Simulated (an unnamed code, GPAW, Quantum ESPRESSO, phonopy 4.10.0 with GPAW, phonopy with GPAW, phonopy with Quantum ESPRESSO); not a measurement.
# K3SI (Pm-3m): converging finite-displacement phonons, part 3 of 3

Wanted: convergence of finite-displacement phonons of K3SI (Pm-3m).

Quantum ESPRESSO 7.5; DFT LDA, plane waves, GBRV ultrasoft pseudopotentials (first level; the others are named where they enter).

So far, highest optical zone-centre mode (no LO-TO term) (cm⁻¹): step 5 (from forces to phonons, Quantum ESPRESSO LDA (own cell)) 260; step 7 (from forces to phonons, k mesh 5×5×5, LDA, phonopy 4.10.0 with GPAW) 259; step 10 (force constants by phonopy, k mesh 1×1×1, LDA, phonopy 4.10.0 with GPAW) 225; step 13 (force constants by phonopy, k mesh 2×2×2, LDA, phonopy 4.10.0 with GPAW) 257; step 16 (from forces to phonons, k mesh 3×3×3, LDA, phonopy 4.10.0 with GPAW) 259.

The structure was built from a prototype and need not be the compound's stable phase.

**18. Displaced cells, k mesh 4×4×4**

Level of this step: DFT LDA, scalar-relativistic, plane waves, GPAW PAW setups (GPAW).

The input, forces.py:

```python
import os
import numpy as np
from ase.io import read, write
from gpaw import GPAW, PW, FermiDirac
from glob import glob
from ase.parallel import parprint, world

def calculator(label):
    return GPAW(mode=PW(600), xc='LDA', kpts={'size': (4, 4, 4), 'gamma': True}, occupations=FermiDirac(0.01),
                convergence={'forces': 1e-4, 'density': 1e-7}, maxiter=200, txt=label + '.txt')

forces = []
for name in sorted(glob('POSCAR-*')):
    atoms = read(name, format='vasp')
    atoms.calc = calculator(name.replace('POSCAR', 'disp'))
    forces.append(atoms.get_forces())
    parprint(name, 'energy', round(atoms.get_potential_energy(), 6), 'eV  largest force', round(float(abs(forces[-1]).max()), 5), 'eV/A', flush=True)
if world.rank == 0:
    np.save('forces.npy', np.array(forces))
```

The input, POSCAR:

```
I  S  K 
 1.0000000000000000
     5.8014826999999967    0.0000000000000000    0.0000000000000000
     0.0000000000000000    5.8014826999999967    0.0000000000000000
     0.0000000000000000    0.0000000000000000    5.8014826999999967
 I   S   K  
   1   1   3
Direct
  0.0000000000000000  0.0000000000000000  0.0000000000000000
  0.5000000000000000  0.5000000000000000  0.5000000000000000
  0.5000000000000000  0.5000000000000000  0.0000000000000000
  0.5000000000000000  0.0000000000000000  0.5000000000000000
  0.0000000000000000  0.5000000000000000  0.5000000000000000
```

The input, displace.py:

```python
import phonopy
from phonopy.interface.calculator import read_crystal_structure, write_supercells_with_displacements

cell, info = read_crystal_structure('POSCAR', interface_mode='vasp')
ph = phonopy.Phonopy(cell, supercell_matrix=[1, 1, 1], primitive_matrix='P')
ph.generate_displacements(distance=0.02)
write_supercells_with_displacements('vasp', ph.supercell, ph.supercells_with_displacements)
ph.save('phonopy_disp.yaml')
print(len(ph.supercells_with_displacements), 'displaced supercells of', len(ph.supercell), 'atoms')
```

Command:

```sh
$ python displace.py
$ mpirun -n 4 gpaw python forces.py
```

Log:

```text
POSCAR-001 energy -16.665209 eV  largest force 0.00616 eV/A
POSCAR-002 energy -16.664368 eV  largest force 0.08461 eV/A
POSCAR-003 energy -16.664699 eV  largest force 0.07285 eV/A
```

The largest force components lie between 0.0062 and 0.085 eV/Å.

**19. Force constants by phonopy, k mesh 4×4×4**

The input, phonons.py:

```python
import numpy as np
import phonopy

ph = phonopy.load('phonopy_disp.yaml', produce_fc=False, is_nac=False)
f = np.load('forces.npy')
ph.forces = f - f.mean(axis=1, keepdims=True)
ph.produce_force_constants()
ph.symmetrize_force_constants()
ph.run_qpoints([[0, 0, 0]])
print('THz', np.round(ph.qpoints.frequencies[0], 3))
ph.set_irreps([0, 0, 0], degeneracy_tolerance=0.05)
ph.show_irreps()
```

Command:

```sh
$ python phonons.py
```

Log:

```text
THz [-1.028 -1.028 -1.028 -0.83  -0.83  -0.83   0.     0.     0.     2.409
  2.409  2.409  7.773  7.773  7.773]

-------------------------------
  Irreducible representations
-------------------------------
q-point: [0. 0. 0.]
Point group: m-3m
Point group at q-point: m-3m

Original rotation matrices:

     1         2         3         4         5         6
 --------  --------  --------  --------  --------  --------
  1  0  0  -1  0  0   0 -1  0   0  1  0  -1  0  0   1  0  0
  0  1  0   0 -1  0   1  0  0  -1  0  0   0 -1  0   0  1  0
  0  0  1   0  0 -1   0  0  1   0  0 -1   0  0  1   0  0 -1

     7         8         9        10        11        12
 --------  --------  --------  --------  --------  --------
[...]
13        14        15        16        17        18
 --------  --------  --------  --------  --------  --------
[...]
37        38        39        40        41        42
[...]
43        44        45        46        47        48
[...]
Transformation matrix:

 1.000  0.000  0.000
 0.000  1.000  0.000
[...]
C2        sgd       C3        S6        C4        S4
[...]
C3        S6        C2        sgd       C3        S6
[...]
C4        S4        C3        S6        C4        S4
[...]
C3        S6        C2        sgd       C3        S6
 --------  --------  --------  --------  --------  --------
[...]
C2        sgd       C3        S6        C4        S4
 --------  --------  --------  --------  --------  --------
[...]
0  0 -1   0  0  1   0  0 -1   0  0  1   0  0 -1   0  0  1
  0 -1  0   0  1  0  -1  0  0   1  0  0   0  1  0   0 -1  0

Character table:

  1 (  -1.028): T1u
    ( 3,   0.0) ( 3, 180.0) ( 1,   0.0) ( 1, 180.0) ( 1, 180.0) ( 1,   0.0)
    ( 1,   0.0) ( 1, 180.0) ( 1, 180.0) ( 1,   0.0) ( 1, 180.0) ( 1,   0.0)
    ( 1, 180.0) ( 1,   0.0) ( 1, 180.0) ( 1,   0.0) ( 0,   0.0) ( 0,   0.0)
[...]
4 (  -0.830): T2u
[...]
7 (  -0.000): T1u
[...]
10 (   2.409): T1u
[...]
13 (   7.773): T1u
[...]
( 0,   0.0) ( 0,   0.0) ( 1, 180.0) ( 1,   0.0) ( 0,   0.0) ( 0,   0.0)
    ( 1, 180.0) ( 1,   0.0) ( 0,   0.0) ( 0,   0.0) ( 1,   0.0) ( 1, 180.0)
```

The highest optical mode goes from 259.6 cm⁻¹ in the first run to 259.3 cm⁻¹ in the same cell.

**20. Side by side: Quantum ESPRESSO LDA GBRV ultrasoft 40 (own cell) and GPAW LDA 600, k 4x4x4**

Modes are paired by rank here, not by symmetry.

Numbers from this step:

| Property | Result |
| --- | --- |
| root-mean-square difference | 0.75 cm⁻¹ |
| largest difference | 1.14 cm⁻¹ |

Mode numbers are those of the first run; the acoustic modes at Γ are left out. Frequencies side by side, by row:

```
q (reciprocal lattice)  mode  Quantum ESPRESSO LDA GBRV ultrasoft 40 (own cell) (cm⁻¹)  GPAW LDA 600, k 4x4x4 (cm⁻¹)
                 0 0 0     1                                                    -33.96                        -34.28
                 0 0 0     2                                                    -33.96                        -34.28
                 0 0 0     3                                                    -33.96                        -34.28
                 0 0 0     4                                                    -28.82                        -27.68
                 0 0 0     5                                                    -28.82                        -27.68
                 0 0 0     6                                                    -28.82                        -27.68
                 0 0 0    10                                                      79.5                         80.37
                 0 0 0    11                                                      79.5                         80.37
                 0 0 0    12                                                      79.5                         80.37
                 0 0 0    13                                                     259.6                         259.3
                 0 0 0    14                                                     259.6                         259.3
                 0 0 0    15                                                     259.6                         259.3
```

The largest difference on the solved modes is 1.14 cm⁻¹, 0.44 % of the first level's highest frequency.

**21. All levels side by side**

Results are set side by side.

Optical modes at the zone centre, no LO-TO term. Levels:

```
                                            level  volume (Å³/atom)  highest (cm⁻¹)  median (cm⁻¹)  lowest optical (cm⁻¹)  imaginary modes
Quantum ESPRESSO LDA GBRV ultrasoft 40 (own cell)             39.05           259.6           25.3                    -34                6
                            GPAW LDA 600, k 5x5x5             39.05           259.3           26.5                  -34.2                6
                            GPAW LDA 600, k 1x1x1             39.05           224.8         -103.3                 -201.6                9
                            GPAW LDA 600, k 2x2x2             39.05           256.5           13.4                  -42.6                6
                            GPAW LDA 600, k 3x3x3             39.05             259           25.1                  -34.8                6
                            GPAW LDA 600, k 4x4x4             39.05           259.3           26.3                  -34.3                6
```

The highest mode spans 224.8 to 259.6 cm⁻¹ over the rows.

**22. Results**

```json
{
 "space group after relaxation": "Pm-3m",
 "highest and lowest optical mode, Quantum ESPRESSO LDA GBRV ultrasoft 40 (own cell)": "260 and -34 cm⁻¹",
 "highest and lowest optical mode, GPAW LDA 600, k 5x5x5": "259 and -34 cm⁻¹",
 "highest and lowest optical mode, GPAW LDA 600, k 1x1x1": "225 and -202 cm⁻¹",
 "highest and lowest optical mode, GPAW LDA 600, k 2x2x2": "256 and -43 cm⁻¹",
 "highest and lowest optical mode, GPAW LDA 600, k 3x3x3": "259 and -35 cm⁻¹",
 "highest and lowest optical mode, GPAW LDA 600, k 4x4x4": "259 and -34 cm⁻¹",
 "highest optical zone-centre mode (no LO-TO term) (first level)": "259.6 cm⁻¹"
}
```

Beside k 5x5x5, k 3x3x3 and k 4x4x4 hold all modes within the tolerance of 3 cm⁻¹, while k 1x1x1 moves one by 167.4 cm⁻¹. Against the plane-wave reference k 5x5x5 misses by 0.33 % of its highest frequency (root mean square), an offset that the series doesn't resolve (program, basis, potentials); k 3x3x3 comes nearer, at 0.21 %. With Quantum ESPRESSO LDA the optical modes of K3SI at the zone centre run from 34i to 260 cm⁻¹, so the structure is a saddle point at this level. Without the LO-TO term the highest polar mode is the transverse one. Every level has imaginary modes at the zone centre, so this structure is a saddle point. All members share one cell. These are harmonic frequencies at zero temperature: anharmonic shifts and linewidths and thermal expansion are left out. Spin-orbit coupling is left out, which can matter for the heavy elements here. The unnamed code's run uses PAW files made for PBE under another functional. The structure is a hypothetical one, built on a prototype.

[Host names and launcher messages were left out of these logs when they were recorded.]

[Logs are printed without paths, hosts, clocks, repeated set-up lines and the standing remarks that a program may print on its own settings, such as how far it seeks lower states.]

[Hosts, paths, dates, database ids (printed as entryN), source tags and the programs' standing remarks are cut or masked in the printed files.]
